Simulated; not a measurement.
Entries from a set of simulations; values are calculated unless marked as measured.

### Simulated STM of Ag(110)-(3x1)-Mn surface alloy

The cell holds 15 atoms: 14 Ag and 1 Mn. Its edges and angles: a = 4.090 Å, b = 8.676 Å, c = 23.084 Å, α = 90.0°, β = 90.0°, γ = 90.0°. Vacuum lies along c.

- method: plane-wave DFT, LDA, built-in PAW; Tersoff-Hamann images (and 2 further levels or steps)
- program: unnamed code
- settings of one run: cutoff 420 eV, 14×8×1 k-mesh, Fermi-Dirac occupations, smearing width 0.05 eV, collinear spin, surface Ag(110)-(3x1)-Mn surface alloy, biases (-0.05, -0.4, -1.2, 0.05, 0.4, 1.2) V, heights (2.5, 4) Å, PAW set soft 2, starting moments on Mn, summing to 3.5 μB
- cost: 4 runs, 6.3 min in all on 8 threads of AMD EPYC 9B45 (Zen 5), shared host (the runs of this entry)
- notes: The run is spin-polarised, with a total moment of 4.44 μB a cell (absolute 4.77). The program’s warnings: xc potential rough in thin density. Windows of 0.1 eV or less hold few states of the mesh, so their images are sensitive to sampling. The in-plane cell was held at the value typed in, not relaxed. Spin-orbit coupling is left out, which matters for the bands of elements this heavy.
- work function: 4.42 eV
- filled states, sample bias -0.05 V, setpoint the mean density at 2.5 Å: corrugation 0.89 Å, highest over Ag
- filled states, sample bias -0.05 V, setpoint the mean density at 4 Å: corrugation 0.67 Å, highest 1.5 Å off the nearest upper atom (Ag)
- filled states, sample bias -0.4 V, setpoint the mean density at 2.5 Å: corrugation 0.45 Å, highest over Ag
- filled states, sample bias -0.4 V, setpoint the mean density at 4 Å: corrugation 0.34 Å, highest 1.5 Å off the nearest upper atom (Ag)
- filled states, sample bias -1.2 V, setpoint the mean density at 2.5 Å: corrugation 0.40 Å, highest over Ag
- filled states, sample bias -1.2 V, setpoint the mean density at 4 Å: corrugation 0.22 Å, highest over Ag
- empty states, sample bias +0.05 V, setpoint the mean density at 2.5 Å: corrugation 0.58 Å, highest over Ag
- empty states, sample bias +0.05 V, setpoint the mean density at 4 Å: corrugation 0.31 Å, highest 1.5 Å off the nearest upper atom (Ag)
- empty states, sample bias +0.4 V, setpoint the mean density at 2.5 Å: corrugation 0.48 Å, highest over Ag
- empty states, sample bias +0.4 V, setpoint the mean density at 4 Å: corrugation 0.26 Å, highest over Ag
- empty states, sample bias +1.2 V, setpoint the mean density at 2.5 Å: corrugation 0.81 Å, highest over Mn
- empty states, sample bias +1.2 V, setpoint the mean density at 4 Å: corrugation 0.41 Å, highest over Mn

The bright spots lie over Ag or, by bias and height, over a site between the upper atoms in the filled states and over Ag or, by bias and height, over a site between the upper atoms or, by bias and height, over Mn in the empty states, with corrugations from 0.22 to 0.89 Å. Between 3 and 5 Å the density falls as exp(−2κz) with κ from 1.00 to 1.24 Å⁻¹, so the current drops by a factor of 7.4 to 12 per ångström.

[Hosts, paths, dates, database ids (printed as entryN), source tags and the programs' standing remarks are cut or masked in the printed files.]
